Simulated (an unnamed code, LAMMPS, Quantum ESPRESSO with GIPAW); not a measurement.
# Melt-quench, DFT and GIPAW on a model borate glass, part 3 of 3

LAMMPS, the unnamed code and Quantum ESPRESSO with GIPAW; PBE.

So far. Step 3 (Field gradients): The largest coupling is 7.2 MHz, on O35 (bridging B-O-B).

### Step 5. Shieldings

Level of this step: DFT, PBE, plane-wave PAW (pslibrary 1.0.0 recipes), scalar-relativistic, GIPAW shieldings (Quantum ESPRESSO with GIPAW).

Linear response to a magnetic field of long wavelength gives the induced current, and from it the shielding tensor of every atom at once.

Input file nmr.in:

```
&inputgipaw
  job = 'nmr'
  prefix = 'x'
  tmp_dir = './tmp/'
  restart_mode = 'from_scratch'
  verbosity = 'low'
  q_gipaw = 0.01
  spline_ps = .true.
  conv_threshold = 1.0d-12
  use_nmr_macroscopic_shape = .true.
  pawproj(1) = .true.
  pawproj(2) = .true.
  pawproj(3) = .true.
/
```

Started as:

```sh
$ mpirun -np 4 gipaw.x -in nmr.in > nmr.out
```

The program printed:

```text
[banner, memory and clock lines left out]
[a note of our patched build left out]

     Parallelizing q-star over 1 images

     IMPORTANT: XC functional enforced from input :
     Exchange-correlation= PBE
                           (   1   4   3   4   0   0   0)
     Any further DFT definition will be discarded
     Please, verify this is what you really want

     Check: negative core charge=   -0.000004

     negative rho (up, down):  1.223E-04 0.000E+00
[...]
projs nearly linearly dependent: l=0  n1,n2= 1, 2  s=  0.99170024
[...]
alpha_pv=     77.2466 eV

     spline_ps is .false., expect some extrapolation errors

     q-space interpolation up to    60.00 Rydberg

     GIPAW job: nmr
     NMR macroscopic correction: yes
             0.6667          0.0000          0.0000
             0.0000          0.6667          0.0000
             0.0000          0.0000          0.6667
[...]
Computing the magnetic susceptibility     isolve=0    ethr=  0.1000E-11
     Starting from scratch
     k-point #    1 of     1      pool #  1

     End of magnetic susceptibility calculation

     f-sum rule (1st term):
          -192.1347          0.1192          0.0932
             0.1117       -192.1495          0.0548
             0.0959          0.0617       -192.1294

     f-sum rule (2nd term):
            -4.6666          0.0081         -0.0006
             0.0081         -4.6364          0.0026
            -0.0011          0.0032         -4.6541

     f-sum rule (should be  -196.8737):
          -196.8013          0.1273          0.0926
             0.1199       -196.7859          0.0574
             0.0948          0.0649       -196.7835

[... susceptibilities left out ...]
     Contributions to the NMR chemical shifts: -------------------------------

     Macroscopic shape contribution in ppm:                    7.73
             7.7323         -0.0011         -0.0664
             0.0234          7.7825          0.0913
            -0.0614          0.0380          7.6630

     Core contribution in ppm:

     Atom  1  B   pos: (  0.601470 -0.008998  0.296132)  core sigma:         165.26
     Atom  2  B   pos: (  0.218245  0.453492  0.894395)  core sigma:         165.26
     Atom  3  B   pos: (  0.044054  0.776414  0.914358)  core sigma:         165.26
     Atom  4  B   pos: (  0.494422  0.466204  0.289647)  core sigma:         165.26
     Atom  5  B   pos: (  0.922067  0.073461  0.414019)  core sigma:         165.26
[...]
Atom 10  B   pos: ( -0.017037  0.775120  0.245689)  core sigma:         165.26
     Atom 11  Ca  pos: (  0.370010  0.734031  0.622218)  core sigma:        1265.05
     Atom 12  Ca  pos: (  0.848827  0.342762  0.090405)  core sigma:        1265.05
     Atom 13  Ca  pos: (  0.259770  0.099031  0.098925)  core sigma:        1265.05
     Atom 14  Ca  pos: (  0.860894  0.572668  0.573896)  core sigma:        1265.05
     Atom 15  Ca  pos: (  0.538831  0.218746  0.666221)  core sigma:        1265.05
     Atom 16  O   pos: (  0.524635  0.932333  0.133615)  core sigma:         271.07
     Atom 17  O   pos: (  0.112698  0.315693  0.944259)  core sigma:         271.07
     Atom 18  O   pos: (  0.155777  0.469790  0.537096)  core sigma:         271.07
     Atom 19  O   pos: (  0.060886  0.208976  0.347028)  core sigma:         271.07
     Atom 20  O   pos: (  0.955730  0.845012  0.763506)  core sigma:         271.07
[...]
Atom 35  O   pos: (  0.576338  0.505344  0.126488)  core sigma:         271.07

     Bare contribution in ppm:

     Atom  1  B   pos: (  0.601470 -0.008998  0.296132)  bare sigma:         -55.86
[...]
Atom  2  B   pos: (  0.218245  0.453492  0.894395)  bare sigma:         -54.11
[...]
Atom  3  B   pos: (  0.044054  0.776414  0.914358)  bare sigma:         -54.62
[...]
Atom 11  Ca  pos: (  0.370010  0.734031  0.622218)  Total sigma:        1132.03
[...]
Ca     11    anisotropy:    -40.20    eta:    0.8735
[...]
Atom 12  Ca  pos: (  0.848827  0.342762  0.090405)  Total sigma:        1068.62
[...]
Ca     12    anisotropy:    -56.99    eta:    0.9237
[...]
Atom 13  Ca  pos: (  0.259770  0.099031  0.098925)  Total sigma:        1054.11
[...]
Ca     13    anisotropy:     71.34    eta:    0.4076
[...]
Atom 14  Ca  pos: (  0.860894  0.572668  0.573896)  Total sigma:        1095.69
[...]
Ca     14    anisotropy:     96.47    eta:    0.3545
[...]
Atom 15  Ca  pos: (  0.538831  0.218746  0.666221)  Total sigma:        1100.91
[...]
Ca     15    anisotropy:     70.28    eta:    0.8082
[...]
Atom 16  O   pos: (  0.524635  0.932333  0.133615)  Total sigma:         138.20
[...]
O      16    anisotropy:    -97.39    eta:    0.9731
[...]
Atom 17  O   pos: (  0.112698  0.315693  0.944259)  Total sigma:          78.93
[...]
O      17    anisotropy:    110.58    eta:    0.4865
[...]
Atom 18  O   pos: (  0.155777  0.469790  0.537096)  Total sigma:          85.17
[...]
O      18    anisotropy:    177.94    eta:    0.5156
[...]
Atom 19  O   pos: (  0.060886  0.208976  0.347028)  Total sigma:         167.13
[...]
O      19    anisotropy:     88.16    eta:    0.5092
[...]
Atom 20  O   pos: (  0.955730  0.845012  0.763506)  Total sigma:         137.94
[...]
O      20    anisotropy:    113.13    eta:    0.7470
[...]
Atom 21  O   pos: (  0.037989  0.863584  0.080104)  Total sigma:         149.00
[...]
O      21    anisotropy:    102.62    eta:    0.4759
[...]
Atom 22  O   pos: (  0.399912  0.437913  0.848976)  Total sigma:         152.36
[...]
O      22    anisotropy:    -97.52    eta:    0.8991
[...]
Atom 23  O   pos: (  0.333301  0.355457  0.283845)  Total sigma:         135.05
[...]
O      23    anisotropy:     94.29    eta:    0.7281
[...]
Atom 24  O   pos: (  0.570819  0.727749  0.869581)  Total sigma:         160.22
[...]
O      24    anisotropy:    -82.35    eta:    0.3147
[...]
Atom 25  O   pos: (  0.764417  0.094440  0.287659)  Total sigma:         153.31
[...]
O      25    anisotropy:     98.76    eta:    0.8793
[...]
Atom 26  O   pos: ( -0.067466  0.603211  0.251291)  Total sigma:          87.61
[...]
O      26    anisotropy:   -138.46    eta:    0.8354
[...]
Atom 27  O   pos: (  0.510250  0.967238  0.453733)  Total sigma:          93.47
[...]
O      27    anisotropy:    149.94    eta:    0.7371
[...]
Atom 28  O   pos: (  0.565176  0.507175  0.455295)  Total sigma:          91.19
[...]
O      28    anisotropy:    169.05    eta:    0.6031
[...]
Atom 29  O   pos: (  0.153577  0.634085  0.878627)  Total sigma:         146.30
[...]
O      29    anisotropy:    -51.48    eta:    0.7749
[...]
Atom 30  O   pos: (  0.391654 -0.007322  0.841104)  Total sigma:          76.95
[...]
O      30    anisotropy:   -223.90    eta:    0.3782
[...]
Atom 31  O   pos: (  0.721916  0.446312  0.834016)  Total sigma:          72.51
[...]
O      31    anisotropy:   -173.66    eta:    0.6058
[...]
Atom 32  O   pos: (  0.863360  0.113384  0.601774)  Total sigma:         156.95
[...]
O      32    anisotropy:    109.30    eta:    0.8613
[...]
Atom 33  O   pos: (  0.715870  0.037678  0.876016)  Total sigma:         134.45
[...]
O      33    anisotropy:   -129.60    eta:    0.9861
[...]
Atom 34  O   pos: ( -0.007274  0.885759  0.400182)  Total sigma:         178.92
[...]
O      34    anisotropy:     98.13    eta:    0.7674
[...]
Atom 35  O   pos: (  0.576338  0.505344  0.126488)  Total sigma:         146.34
[...]
O      35    anisotropy:    105.89    eta:    0.8507
[...]
```

This build of gipaw.x prints that it isn't audited and that its numbers are no references by themselves.

The f-sum rule, a check on cutoff and mesh, is missed by at most 0.090 electrons on its diagonal, or 0.003 an atom. Its off-diagonal terms don't vanish on a single k-point.

### Step 6. NMR parameters atom by atom

A spectrum shows classes of sites and no single atoms, so each atom is labelled by its neighbours.

To turn shieldings into shifts, lines fitted to measured solids are used. 11B: δ = (94.1 − σ) / 0.982, zero at BF3·OEt2, fitted to 4 measured sites in BN, Ca(BH4)2, CaB2Si2O8 and Na2Al2B2O7, with a scatter of 0.18 ppm (standard error over the points kept). Those crystals were relaxed in atoms and cell by the unnamed code on the PAW set used for this model (soft_2). The σ that goes into the line is σ_iso plus the shape term of a spherical sample, 7.7 ppm here. No line is used for 43Ca: fewer than four measured compounds were at hand. NaBH4 (an ordered model of a disordered phase, 8 ppm off the line) was left out of the boron fit.

The shape term of the log (7.73 ppm) is taken off the shieldings. Neighbours count within bond cut-offs, each next neighbour once, also across a shared edge; Qn counts bridges to any network cation, and angles are those at anions between two network cations; modifiers count anions within a fixed reach (Li 2.6, Na and Ca 3.0, Sr 3.2, Ba 3.4, K 3.45 Å to O), and bonds to H stay out of an anion's mean; (×n) marks like atoms. Qn is a tetrahedron with n bridging anions; a number in brackets is a coordination number. C_Q is for 11B, 17O and 43Ca.

```tsv
atom	surroundings	further	mean bond (Å)	bridge angle (°)	σ_iso (ppm)	span (ppm)	δ_iso (ppm)	C_Q (MHz)	η_Q
B1	B[3]	next 2 B	1.387	136	70.1	37.2	16.6	2.40	0.47
B2	B[3]	next 2 B	1.375	144	73.0	58.4	13.6	2.30	0.79
B3	B[3]	next 3 B	1.369	136	72.6	9.1	14.0	2.53	0.01
B4	B[3]	next 2 B	1.390	141	71.1	42.7	15.6	2.40	0.52
B5	B[4]	next 4 B	1.490	131	86.7	6.8	-0.4	0.26	0.38
B6	B[3]	next 3 B	1.380	129	69.8	28.7	16.9	2.56	0.40
B7	B[4]	next 3 B	1.494	143	85.5	20.3	0.9	-1.16	0.74
B8	B[4]	next 3 B	1.498	140	84.8	17.7	1.6	-1.15	0.97
B9	B[3]	next 2 B	1.394	137	71.1	63.5	15.5	2.20	0.60
B10	B[3]	next 2 B	1.386	124	71.8	62.9	14.8	2.18	0.82
Ca11	Ca[7]	-	2.517	-	1124	52	-	-3.22	0.70
Ca12	Ca[7]	-	2.445	-	1061	75	-	-2.55	0.12
Ca13	Ca[6]	-	2.344	-	1046	81	-	4.22	0.75
Ca14	Ca[6]	-	2.475	-	1088	108	-	-5.20	0.71
Ca15	Ca[7]	-	2.459	-	1093	89	-	3.63	0.81
O16	bridging B-O-B	near 1 Ca	1.441	147	130.5	-	-	-6.58	0.40
O17	non-bridging B-O	near 2 Ca	1.328	-	71.2	-	-	3.70	0.80
O18	non-bridging B-O	near 2 Ca	1.326	-	77.4	-	-	3.37	0.80
O19	bridging B-O-B	near 2 Ca	1.466	144	159.4	-	-	-6.63	0.33
O20	bridging B-O-B	near 1 Ca	1.395	129	130.2	-	-	-5.68	0.65
O21	bridging B-O-B	near 1 Ca	1.408	123	141.3	-	-	-5.65	0.75
O22	bridging B-O-B	near 2 Ca	1.470	132	144.6	-	-	-5.58	0.63
O23	bridging B-O-B	near 1 Ca	1.436	130	127.3	-	-	-5.75	0.38
O24	bridging B-O-B	near 1 Ca	1.455	145	152.5	-	-	-6.88	0.48
O25	bridging B-O-B	near 1 Ca	1.457	125	145.6	-	-	-6.03	0.80
O26	non-bridging B-O	near 2 Ca	1.318	-	79.9	-	-	3.37	0.70
O27	non-bridging B-O	near 2 Ca	1.351	-	85.7	-	-	4.13	0.42
O28	non-bridging B-O	near 3 Ca	1.359	-	83.5	-	-	4.70	0.37
O29	bridging B-O-B	near 1 Ca	1.381	156	138.6	-	-	-6.54	0.43
O30	non-bridging B-O	near 3 Ca	1.440	-	69.2	-	-	-3.68	0.06
O31	non-bridging B-O	near 3 Ca	1.431	-	64.8	-	-	-4.03	0.23
O32	bridging B-O-B	near 1 Ca	1.426	131	149.2	-	-	-6.01	0.36
O33	bridging B-O-B	near 2 Ca	1.484	128	126.7	-	-	-5.54	0.95
O34	bridging B-O-B	near 1 Ca	1.439	126	171.2	-	-	-6.18	0.48
O35	bridging B-O-B	near 1 Ca	1.449	153	138.6	-	-	-7.20	0.68
```

Gathered by surroundings (P_Q = |C_Q| (1 + η²/3)^½):

```tsv
nucleus	surroundings	atoms	scale	mean (ppm)	range (ppm)	mean P_Q (MHz)
11B	B[3]	7	δ_iso	15.3	13.6 to 16.9	2.49
11B	B[4]	3	δ_iso	0.7	-0.4 to 1.6	0.95
17O	non-bridging B-O	7	σ_iso	76.0	64.8 to 85.7	4.03
17O	bridging B-O-B	13	σ_iso	142.7	126.7 to 171.2	6.51
43Ca	Ca[6]	2	σ_iso	1067	1046 to 1088	5.10
43Ca	Ca[7]	3	σ_iso	1093	1061 to 1124	3.35
```

Simulated spectrum: 11B fast MAS, 16.4 T (224.1 MHz), central transition to second order, lines broadened by 0.6 ppm; rigid lattice, with dipolar and J couplings and satellite transitions left out.

```tsv
δ (ppm)	intensity
19.6	0.00
18.9	0.00
18.2	0.00
17.6	0.00
16.9	0.01
16.2	0.10
15.5	0.19
14.8	0.36
14.2	0.44
13.5	0.53
12.8	0.74
12.5	0.77
12.1	0.74
11.5	0.61
10.8	0.44
10.1	0.37
9.4	0.30
8.8	0.15
8.1	0.07
7.4	0.05
6.7	0.03
6.0	0.01
5.4	0.00
4.7	0.00
4.0	0.00
3.3	0.00
2.7	0.01
2.0	0.03
1.3	0.24
0.6	0.59
-0.1	0.79
-0.3	1.00
-0.7	0.43
-1.4	0.03
-2.1	0.01
-2.8	0.00
-3.4	0.00
-4.1	0.00
```

Well-separated maxima, weaker and overlapping ones left out (ppm: height): 12.5: 0.77, -0.3: 1.00.

### Step 7. Result

One setting is changed on the same model to see how far the values hang on it.

Mean and r.m.s. change of σ_iso (ppm) by element against the run above.

```tsv
run	B mean	B r.m.s.	O mean	O r.m.s.	Ca mean	Ca r.m.s.
atoms and cell as quenched, not relaxed by DFT	+7.4	9.2	+5.3	29.7	+16.1	31.5
```

### Step 8. Summary of results

- non-bridging anions per network cation: 0.70
- share of four-coordinate boron: 3 of 10
- 11B, B with 3 neighbours: 7 atoms, mean δ_iso 15.3 ppm, mean P_Q 2.49 MHz
- 11B, B with 4 neighbours: 3 atoms, mean δ_iso 0.7 ppm, mean P_Q 0.95 MHz
- 17O, non-bridging B-O: 7 atoms, mean σ_iso 76.0 ppm, mean P_Q 4.03 MHz
- 17O, bridging B-O-B: 13 atoms, mean σ_iso 142.7 ppm, mean P_Q 6.51 MHz
- 43Ca, Ca with 6 neighbours: 2 atoms, mean σ_iso 1067 ppm, mean P_Q 5.10 MHz
- 43Ca, Ca with 7 neighbours: 3 atoms, mean σ_iso 1093 ppm, mean P_Q 3.35 MHz

In words: The 35 atoms fall into 6 classes of surroundings; 11B covers δ_iso -0.4 to 16.9 ppm over B[3] and B[4]. Higher coordination shields B: the mean shift drops by 15 ppm for each further neighbour. Planar BO3 has the far larger coupling (P_Q 2.5 against 0.9 MHz), which broadens its line and pulls it towards the narrow BO4 line, the more so the weaker the magnet. Non-bridging oxygens have smaller couplings than bridging ones (mean P_Q 4.0 against 6.5 MHz), as their bonds to the modifiers are more ionic. The 43Ca shift (read from the shieldings) falls as the mean bond lengthens (correlation -0.90 over 5 atoms). The cell shrank by 4.1 % in volume. With atoms and cell as quenched, not relaxed by DFT the shieldings of Ca move most, by 31.5 ppm r.m.s. The shares of structural units belong to this one small cell, cooled at 20 K/ps, and are not those of a real glass; strain and the lack of motion tend to raise C_Q of tetrahedral and modifier sites. Four-coordinate boron with a non-bridging oxygen, which this model holds, is rare in real glasses and comes from the quench potential. The cell's shape was held, which leaves principal stresses that differ by up to 7.4 GPa. In tests on four oxide crystals this set-up gave field gradients 4 to 9 % above those of a second PAW code at oxygen, and 6 % below at Al in corundum. Semilocal functionals place the empty d states of Ca too low, which deshields neighbouring O and F too much. The response used a single k-point, (¼, ¼, ¼). In tests on three oxide cells of about 25 atoms that left errors of 1 to 3.5 ppm on Si and Al, under 1 ppm on B, Li and H and 5 to 12 ppm on O (r.m.s., against a shifted 2×2×2 mesh); other nuclei were not tested. Spans missed by up to 10 ppm on Si and Al and by tens of ppm on O, so none are given for anions.

[Banner, clock, file and message-heading lines were taken out of the pw.x and gipaw.x logs.]

[Logs are printed without paths, hosts, clocks, repeated set-up lines and the standing remarks that a program may print on its own settings, such as how far it seeks lower states.]

[Hosts, paths, dates, database ids (printed as entryN), source tags and the programs' standing remarks are cut or masked in the printed files.]

[Where a shifted k mesh is named, it is that of the shielding runs; field gradients and relaxations by the unnamed code can have run on the unshifted mesh.]

[This study's Quantum ESPRESSO runs used a patched development version (8.0dev).]
